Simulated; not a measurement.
## Cs on Al(110): change of the work function

Wanted: Δφ(θ) for Cs/Al(110), starting from the longbridge site.

Main program and level: unnamed code; plane-wave DFT, PBEsol, built-in PAW, in the first sound run; inputs show where later runs differ.

**1. The starting structure**

The cell holds 5 atoms: 5 Al. Cell: a = 4.050 Å, b = 2.864 Å, c = 23.728 Å, α = 90.0°, β = 90.0°, γ = 90.0°. Vacuum lies along c.

As a file:

```cif
data_structure
_symmetry_space_group_name_H-M 'P 1'
_symmetry_Int_Tables_number 1
_cell_length_a 4.0500
_cell_length_b 2.8638
_cell_length_c 23.7276
_cell_angle_alpha 90.000
_cell_angle_beta 90.000
_cell_angle_gamma 90.000
_cell_volume 275.20
loop_
_atom_site_label
_atom_site_type_symbol
_atom_site_fract_x
_atom_site_fract_y
_atom_site_fract_z
_atom_site_occupancy
Al1 Al 0.00000 0.00000 0.37931 1
Al2 Al 0.50000 0.50000 0.43965 1
Al3 Al 0.00000 0.00000 0.50000 1
Al4 Al 0.50000 0.50000 0.56035 1
Al5 Al 0.00000 0.00000 0.62069 1
```

**2. The clean slab**

The bare slab comes first, as the zero from which every change is counted. The two lowest layers are held at bulk places and the upper ones relax. The dipole correction removes the false field that a one-sided slab makes across the periodic vacuum, so each face gets a flat vacuum level of its own.

input.yaml reads:

```yaml
crystal:
  lattice:
    - [4.05, 0.0, 0.0]
    - [0.0, 2.8637824638, 0.0]
    - [0.0, 0.0, 23.7275649276]
  atoms:
    - { symbol: Al, position: [0.0, 0.0, 0.3793056737] }
    - { symbol: Al, position: [0.5, 0.5, 0.4396528368] }
    - { symbol: Al, position: [0.0, 0.0, 0.5] }
    - { symbol: Al, position: [0.5, 0.5, 0.5603471632] }
    - { symbol: Al, position: [0.0, 0.0, 0.6206943263] }
kpoints:
  mp_grid: { grid: [8, 10, 1] }
hamiltonian:
  xc: pbesol
scf:
  occupations: { method: fermi_dirac, width: 0.1 }
  convergence: { dr2_threshold: 1.0e-08 }
efield:
  axis: 3
  dipole_correction: true
  ramp_position: 0.97
  ramp_width: 0.06
relax:
  f_tol: 0.02
  max_steps: 60
  constraints: [{ sites: [0, 1] }]
output:
  write_potential: true
  write_density: true
  volumetric_format: npy
```

Started as:

```bash
> dft run input.yaml --threads 4 --pin off --max-ram 6144MiB --backend cpu --events-out ev --progress --plain --runs-dir out
```

Numbers of over 12 decimals in the logs are rounded to 6 here.

Output:

```text
Engine: dft, aarch64-unknown-linux-gnu
Pseudopotentials: kind: paw
Pseudopotential: Al, paw, valence charge 3, recommended cutoff 420 eV (normal), Al.paw
Functional definition: PBEsol
  exchange = pbesol_x
  correlation = pbesol_c
Crystal: 5 atoms, lattice volume = 275.200 Å³
Basis set: ecut = 420 eV, 5383 PW (Γ), exchange–correlation on 60×40×320 points (8 copies of the dense FFT grid, shifted against one another)
Bands: 13, of which v1, the nominal top of the filled ones, is band 8 counted from 1 (7 counted from 0)
Symmetry: 4 space group operations
k-points: 30 of 80
Non-local potential: Al, projectors of the file, l = 0: 2, l = 1: 2, l = 2: 1
PAW form: soft (Blöchl's): semilocal exchange-correlation on the pseudo side does not see the compensation charge
PAW frozen core: Al, regenerated for the run's functional, and the local potential with it (the file was generated under x = pbe(κ = 0.804, μ = 0.219515), c = pbe(β = 0.066725))
PAW one-centre angular grid: Al, 110 points (default); XC on 64 Gauss nodes
Initial density: superposition of atomic densities (neutral atoms: chi_scale 0, normalization atom), corrected by the library's trained network
Initial wavefunctions: pseudopotential atomic-orbital guess
Functional: x = pbesol(κ = 0.804, μ = 0.123457), c = pbesol(β = 0.046)
SCF iter   1: F=—  HF=-2621.095279 eV  |F-HF|=—  |Δ(HF+E_count)|=         —  Δρ=1.07e-3  dr2=4.66e-3  ethr=1.77e-3  p=0.000 e·Å  D=8.51e-15 V/Å  ΔV_dip=-0.00 eV  dr2_dipole=1.65e-7  V_vac-E_F(+/−)=3.97/3.97 eV  ⟨swp⟩=8.8  Hψ=3222  notcnv=0
efield: sawtooth ramp at fractional position 0.9700 (set: `efield.ramp_position`, or a place that a band, a saddle search or an elastic batch's reference lends), width 0.0600; the density the first Hamiltonian is built on has a dipole p = 0.000 e·Å; the dipole correction subtracts the counter field D = 8.51e-15 V/Å, which shifts the + side's vacuum level by -0.00 eV against the − side's; the planar-averaged density in the ramp window peaks in size at 5.3e-6 e/Å³
preconditioner: auto → LDOS  [metal: Δε(μ)=0.030 eV  Ē_g=6.209 eV  σ=0.100 eV  W_gap=0.08  n_scr=22 (ndim 8)  ℏωp=8.7 eV  f_vac=0.557  D(μ)=2.55/eV (n_scr^D=8)  β→1.0]
SCF iter   2: F=—  HF=-2621.096662 eV  |F-HF|=—  |Δ(HF+E_count)|=   1.38e-3  Δρ=2.86e-4  dr2=3.88e-4  ethr=3.10e-5  p=-0.000 e·Å  D=-1.78e-5 V/Å  ΔV_dip=0.00 eV  dr2_dipole=2.08e-7  V_vac-E_F(+/−)=4.02/4.02 eV  ⟨swp⟩=2.6  Hψ=939  notcnv=0
SCF iter   3: F=—  HF=-2621.096784 eV  |F-HF|=—  |Δ(HF+E_count)|=   1.21e-4  Δρ=8.45e-5  dr2=3.05e-5  ethr=2.59e-6  p=0.000 e·Å  D=1.85e-6 V/Å  ΔV_dip=-0.00 eV  dr2_dipole=1.21e-9  V_vac-E_F(+/−)=4.03/4.03 eV  ⟨swp⟩=2.2  Hψ=643  notcnv=0
SCF iter   4: F=—  HF=-2621.096817 eV  |F-HF|=—  |Δ(HF+E_count)|=   3.32e-5  Δρ=1.83e-5  dr2=1.45e-6  ethr=2.03e-7  p=0.000 e·Å  D=6.06e-7 V/Å  ΔV_dip=-0.00 eV  dr2_dipole=1.07e-11  V_vac-E_F(+/−)=4.03/4.03 eV  ⟨swp⟩=2.3  Hψ=656  notcnv=0
SCF iter   5: F=—  HF=-2621.096826 eV  |F-HF|=—  |Δ(HF+E_count)|=   9.63e-6  Δρ=4.02e-6  dr2=6.81e-8  ethr=9.70e-9  p=0.000 e·Å  D=3.52e-7 V/Å  ΔV_dip=-0.00 eV  dr2_dipole=3.79e-12  V_vac-E_F(+/−)=4.04/4.04 eV  ⟨swp⟩=2.5  Hψ=631  notcnv=0
SCF iter   6: F=-2621.096827 eV  HF=-2621.096827 eV  |F-HF|=4.68e-9  |Δ(HF+E_count)|=   1.32e-7  Δρ=4.72e-7  dr2=2.40e-9  ethr=6.67e-11  p=-0.000 e·Å  D=-4.98e-8 V/Å  ΔV_dip=0.00 eV  dr2_dipole=7.98e-15  V_vac-E_F(+/−)=4.04/4.04 eV  ⟨swp⟩=10.1  Hψ=2662  notcnv=0
SCF 1 converged in 6 iterations: F = -2621.096827 eV  dr2 = 2.40e-9
  greatest PAW one-centre occupation: 0.485 electrons in one spin orbital (limit 2), on the Al atom at site 0 (counted from 0), in its partial waves of l = 0
relax step   1: F+E_penalty+E_count = -2621.09682652 eV  Δ(F+E_penalty+E_count) = +0.000e0 eV  max|allowed force component| = 3.038e-1 eV/Å  Δτ_max = 0.0000 Å  (6 SCF iters, accepted)
Initial density: handed on by an earlier stage of this run
Initial wavefunctions: those handed on with the density
iter 1 solved again at ethr=2.13e-4 eV; its pass at ethr=3.10e-3 eV (dr2=3.20e-2 eV) is discarded
SCF iter   1: F=—  HF=-2621.123248 eV  |F-HF|=—  |Δ(HF+E_count)|=         —  Δρ=1.72e-3  dr2=3.61e-2  ethr=2.13e-4  p=-0.000 e·Å  D=-5.10e-8 V/Å  ΔV_dip=0.00 eV  dr2_dipole=8.51e-4  V_vac-E_F(+/−)=4.08/4.08 eV  ⟨swp⟩=2.0  Hψ=2507  notcnv=0
efield: sawtooth ramp at fractional position 0.9700 (set: `efield.ramp_position`, or a place that a band, a saddle search or an elastic batch's reference lends), width 0.0600; the density the first Hamiltonian is built on has a dipole p = -0.000 e·Å; the dipole correction subtracts the counter field D = -5.10e-8 V/Å, which shifts the + side's vacuum level by +0.00 eV against the − side's; the planar-averaged density in the ramp window peaks in size at 6.0e-8 e/Å³
preconditioner: auto → LDOS  [metal: Δε(μ)=0.012 eV  Ē_g=6.302 eV  σ=0.100 eV  W_gap=0.03  n_scr=22 (ndim 8)  ℏωp=8.7 eV  f_vac=0.564  D(μ)=2.50/eV (n_scr^D=8)  β→1.0]
SCF iter   2: F=—  HF=-2621.118074 eV  |F-HF|=—  |Δ(HF+E_count)|=   5.17e-3  Δρ=7.83e-4  dr2=4.82e-3  ethr=2.13e-4  p=0.003 e·Å  D=1.81e-3 V/Å  ΔV_dip=-0.04 eV  dr2_dipole=1.44e-6  V_vac-E_F(+/−)=4.00/4.04 eV  ⟨swp⟩=2.8  Hψ=657  notcnv=0
SCF iter   3: F=—  HF=-2621.117441 eV  |F-HF|=—  |Δ(HF+E_count)|=   6.33e-4  Δρ=1.70e-4  dr2=3.51e-4  ethr=3.22e-5  p=-0.000 e·Å  D=-2.17e-4 V/Å  ΔV_dip=0.01 eV  dr2_dipole=2.21e-5  V_vac-E_F(+/−)=4.05/4.05 eV  ⟨swp⟩=2.5  Hψ=662  notcnv=0
SCF iter   4: F=—  HF=-2621.117419 eV  |F-HF|=—  |Δ(HF+E_count)|=   2.26e-5  Δρ=3.53e-5  dr2=1.31e-5  ethr=2.34e-6  p=-0.000 e·Å  D=-1.51e-4 V/Å  ΔV_dip=0.00 eV  dr2_dipole=4.02e-7  V_vac-E_F(+/−)=4.05/4.05 eV  ⟨swp⟩=2.4  Hψ=645  notcnv=0
SCF iter   5: F=—  HF=-2621.117476 eV  |F-HF|=—  |Δ(HF+E_count)|=   5.72e-5  Δρ=9.00e-6  dr2=4.29e-7  ethr=8.74e-8  p=-0.000 e·Å  D=-2.85e-4 V/Å  ΔV_dip=0.01 eV  dr2_dipole=2.99e-8  V_vac-E_F(+/−)=4.05/4.04 eV  ⟨swp⟩=2.3  Hψ=585  notcnv=0
SCF iter   6: F=—  HF=-2621.117484 eV  |F-HF|=—  |Δ(HF+E_count)|=   8.10e-6  Δρ=2.18e-6  dr2=3.14e-8  ethr=2.86e-9  p=-0.000 e·Å  D=-3.23e-4 V/Å  ΔV_dip=0.01 eV  dr2_dipole=2.54e-10  V_vac-E_F(+/−)=4.05/4.04 eV  ⟨swp⟩=2.5  Hψ=691  notcnv=0
SCF iter   7: F=-2621.117484 eV  HF=-2621.117484 eV  |F-HF|=6.26e-9  |Δ(HF+E_count)|=   5.94e-8  Δρ=4.04e-7  dr2=7.59e-10  ethr=6.67e-11  p=-0.001 e·Å  D=-3.33e-4 V/Å  ΔV_dip=0.01 eV  dr2_dipole=4.55e-11  V_vac-E_F(+/−)=4.05/4.04 eV  ⟨swp⟩=9.4  Hψ=2542  notcnv=0
SCF 2 converged in 7 iterations: F = -2621.117484 eV  dr2 = 7.59e-10
  greatest PAW one-centre occupation: 0.486 electrons in one spin orbital (limit 2), on the Al atom at site 0 (counted from 0), in its partial waves of l = 0
relax step   2: F+E_penalty+E_count = -2621.11748417 eV  Δ(F+E_penalty+E_count) = -2.066e-2 eV  max|allowed force component| = 7.873e-2 eV/Å  Δτ_max = 0.1600 Å  (7 SCF iters, accepted)
SCF iter   1: F=—  HF=-2621.118883 eV  |F-HF|=—  |Δ(HF+E_count)|=         —  Δρ=3.58e-4  dr2=2.28e-3  ethr=5.41e-5  p=-0.001 e·Å  D=-3.33e-4 V/Å  ΔV_dip=0.01 eV  dr2_dipole=5.16e-5  V_vac-E_F(+/−)=4.05/4.04 eV  ⟨swp⟩=2.0  Hψ=1260  notcnv=0
efield: sawtooth ramp at fractional position 0.9700 (set: `efield.ramp_position`, or a place that a band, a saddle search or an elastic batch's reference lends), width 0.0600; the density the first Hamiltonian is built on has a dipole p = -0.001 e·Å; the dipole correction subtracts the counter field D = -3.33e-4 V/Å, which shifts the + side's vacuum level by +0.01 eV against the − side's; the planar-averaged density in the ramp window peaks in size at 6.6e-8 e/Å³
preconditioner: auto → LDOS  [metal: Δε(μ)=0.052 eV  Ē_g=6.268 eV  σ=0.100 eV  W_gap=0.13  n_scr=22 (ndim 8)  ℏωp=8.7 eV  f_vac=0.562  D(μ)=2.45/eV (n_scr^D=8)  β→1.0]
SCF iter   2: F=—  HF=-2621.118488 eV  |F-HF|=—  |Δ(HF+E_count)|=   3.94e-4  Δρ=1.68e-4  dr2=2.11e-4  ethr=1.52e-5  p=-0.001 e·Å  D=-5.02e-4 V/Å  ΔV_dip=0.01 eV  dr2_dipole=2.15e-6  V_vac-E_F(+/−)=4.06/4.04 eV  ⟨swp⟩=2.3  Hψ=809  notcnv=0
SCF iter   3: F=—  HF=-2621.118493 eV  |F-HF|=—  |Δ(HF+E_count)|=   4.56e-6  Δρ=3.81e-5  dr2=2.11e-5  ethr=1.41e-6  p=-0.000 e·Å  D=-2.01e-4 V/Å  ΔV_dip=0.00 eV  dr2_dipole=2.18e-6  V_vac-E_F(+/−)=4.05/4.04 eV  ⟨swp⟩=2.2  Hψ=629  notcnv=0
SCF iter   4: F=—  HF=-2621.118559 eV  |F-HF|=—  |Δ(HF+E_count)|=   6.58e-5  Δρ=8.75e-6  dr2=1.08e-6  ethr=1.40e-7  p=-0.000 e·Å  D=-2.44e-4 V/Å  ΔV_dip=0.01 eV  dr2_dipole=3.40e-9  V_vac-E_F(+/−)=4.05/4.04 eV  ⟨swp⟩=2.1  Hψ=600  notcnv=0
SCF iter   5: F=—  HF=-2621.118566 eV  |F-HF|=—  |Δ(HF+E_count)|=   6.96e-6  Δρ=2.09e-6  dr2=2.09e-8  ethr=7.23e-9  p=-0.000 e·Å  D=-2.09e-4 V/Å  ΔV_dip=0.00 eV  dr2_dipole=5.82e-10  V_vac-E_F(+/−)=4.05/4.04 eV  ⟨swp⟩=2.5  Hψ=622  notcnv=0
SCF iter   6: F=-2621.118566 eV  HF=-2621.118566 eV  |F-HF|=3.81e-9  |Δ(HF+E_count)|=   4.26e-8  Δρ=3.85e-7  dr2=1.40e-9  ethr=6.67e-11  p=-0.000 e·Å  D=-1.96e-4 V/Å  ΔV_dip=0.00 eV  dr2_dipole=2.25e-11  V_vac-E_F(+/−)=4.05/4.04 eV  ⟨swp⟩=9.3  Hψ=2542  notcnv=0
SCF 3 converged in 6 iterations: F = -2621.118566 eV  dr2 = 1.40e-9
relax step   3: F+E_penalty+E_count = -2621.11856587 eV  Δ(F+E_penalty+E_count) = -1.082e-3 eV  max|allowed force component| = 6.233e-3 eV/Å  Δτ_max = 0.0209 Å  (6 SCF iters, accepted)
NSCF: frozen V_eff on 30 k-points
the band table was solved once a step of the walk had ended and its energy, with any forces and stress, was formed, with the checks that follow a solve (3789 applications of the Hamiltonian). They found nothing against the state; the energy, forces and stress were not computed again (output.eigenvalues in the input reference)
WARN: The output density's exchange-correlation potential varies sharply where the density is thin. Do not read a vacuum level from v_tot or v_xc, or from such a field of the output density. On a cell that repeats whose density bears no net charge and no dipole along the vacuum's axis use v_es (v_loc + v_h of the components); under efield.dipole_correction with no amplitude use v_es + v_field, which holds any externa [...]
SCF converged after 6 iterations
Free energy (F): -2621.118566 eV
Harris-Foulkes:  -2621.118566 eV  (|F-HF|=3.81e-9)
Internal energy: -2621.040218 eV  (E = F + TS)
E sigma→0 (E₀):  -2621.079392 eV
Entropy (-TS):   -0.078348 eV (-15.670 meV/atom)
Fermi energy:    -0.380855 eV
Dipole field:    D = -0.000202 V/Å  (p = -0.000307 e·Å, saw-weighted, corrected)
Work function:   Φ+ = 4.0489 eV   Φ− = 4.0441 eV
Levels:          The Fermi level and band energies are counted from a zero that moves with the ramp; work functions are not
--- Per-component energies (eV) ---
  E_band       = -68.117784
  E_kinetic    = 107.738541
  E_local      = -3342.393329  (includes V_loc(G=0)·N_el)
  E_nonlocal   = 52.745161
  E_hartree    = 1636.025750
  E_xc         = -192.864647
  E_vxc        = -140.325727  (∫ρ·V_xc dr)
  E_paw        = -2273.353635  (= ΣΔE_a)
  E_vpaw       = -17.933170  (= ΣTr[D̂ρ^β])
  E_aug_tail   = -0.000012  (compensation charges beyond the density's cutoff)
  E_efield     = 0.000000  (sawtooth field / dipole correction)
  E_vefield    = -0.000130  (∫n·V_field dr)
  E_ewald      = 1390.966259
  E_core_change = 0.095695  (= ΣΔE_core)
  E_smearing   = -0.078348  (= −TS)
  E_closure    = 0.000000  (closes the sum)
  Σ components = -2621.118566   (vs F -2621.118566, Δ=0.00e0)
--- Forces (eV/Å), atoms counted from 1 ---
  atom   1  Al     0.00000000     0.00000000     0.21658080
  atom   2  Al     0.00000000     0.00000000    -0.22256406
  atom   3  Al     0.00000000     0.00000000     0.00623324
  atom   4  Al     0.00000000     0.00000000     0.00092296
  atom   5  Al     0.00000000     0.00000000    -0.00116837
  max |Σ_I F_I| component: 4.57e-6 eV/Å
--- Band table (eV; the first three rows and the last of 30) ---
  k-point 0: bands = [... 4 lower, -2.9298, -1.5369, -1.2906, -1.1041, 0.2662, 1.3333, 1.7402, 3.0190, ... 1 higher]
  k-point 1: bands = [... 4 lower, -2.7651, -1.3679, -1.1260, -0.9457, 0.4309, 1.4983, 1.8809, 2.7886, ... 1 higher]
  k-point 2: bands = [... 4 lower, -2.2708, -0.9559, -0.6322, -0.5594, 0.3635, 0.8535, 1.6864, 1.9927, ... 1 higher]
  k-point 29: bands = [... 4 lower, -3.1214, -3.0910, -2.9076, -1.7903, -1.1245, -0.0278, 0.2767, 0.4500, ... 1 higher]
--- Relaxed structure (3 steps of the walk, 3 accepted, 0 SCFs on fresh bases) ---
  F+E_penalty+E_count = -2621.11856587 eV   max|allowed force component| = 6.233e-3 eV/Å
  atoms:
    - { symbol: Al, position: [0.0, 0.0, 0.3793056737] }
    - { symbol: Al, position: [0.5, 0.5, 0.4396528368] }
    - { symbol: Al, position: [0.0, 0.0, 0.497812] }
    - { symbol: Al, position: [0.5, 0.5, 0.559660] }
    - { symbol: Al, position: [0.0, 0.0, 0.614538] }
```

Elapsed: 7.3 s, on 4 threads of Arm Neoverse V1, shared host; peak memory 0.49 GiB; 28 s of CPU time.

Step by step:

```csv
step,energy less that of the first step (eV),largest force component (eV/Å)
1,0.0000,0.3038
2,-0.0207,0.0787
3,-0.0217,0.0062
```

Forces are held to the 4 operations that the run works with; a distortion that breaks them can't arise in this run.

The atoms that moved most (Å):

```csv
atom,dx,dy,dz,length
Al5,0.000,0.000,-0.146,0.146
Al3,0.000,0.000,-0.052,0.052
Al4,0.000,0.000,-0.016,0.016
```

Final coordinates:

```xyz
5
Lattice="4.0500 0.0000 0.0000 0.0000 2.8638 0.0000 0.0000 0.0000 23.7276" Properties=species:S:1:pos:R:3
Al    0.0000    0.0000    9.0000
Al    2.0250    1.4319   10.4319
Al    0.0000    0.0000   11.8119
Al    2.0250    1.4319   13.2794
Al    0.0000    0.0000   14.5815
```

Numbers from this step:

```yaml
energy_at_zero_smearing: -2621.0794 eV
work_function_upper_face: 4.049 eV
dipole_along_the_normal: -3.07e-4 e·Å
```

Running mean over 1.432 Å of the planar mean; the ramp of the sawtooth is left out. Table of electron's electrostatic potential energy less the Fermi level by z:

```csv
z (Å),electron's electrostatic potential energy less the Fermi level (eV)
3.0,4.04
3.5,4.04
4.0,4.04
4.5,4.04
5.0,4.04
5.5,4.03
6.0,4.01
6.5,3.92
7.0,3.64
7.5,2.74
8.0,0.703
8.5,-1.66
9.0,-3.65
9.5,-4.48
10.0,-4.68
10.5,-4.83
11.0,-4.91
11.5,-4.89
12.0,-4.69
12.5,-4.61
13.0,-4.74
13.5,-5.10
14.0,-5.06
14.5,-4.31
15.0,-2.17
15.5,0.290
16.0,2.49
16.5,3.56
17.0,3.90
17.5,4.01
18.0,4.04
18.5,4.04
19.0,4.05
19.5,4.05
20.0,4.05
20.5,4.05
```

The relaxation took 3 steps and lowered the energy by 0.022 eV; the largest force on the free atoms ends at 0.0062 eV/Å.

The work function of the upper face is 4.05 eV.

(Part 1 of 6 ends here.)

[Logs are printed without paths, hosts, clocks, repeated set-up lines and the standing remarks that a program may print on its own settings, such as how far it seeks lower states.]

[Hosts, paths, dates, database ids (printed as entryN), source tags and the programs' standing remarks are cut or masked in the printed files.]

[Maps of the electrostatic potential energy from the program leave out the sawtooth potential of an applied field or a dipole correction, so their vacuum need not be flat; planar profiles and work functions include it.]
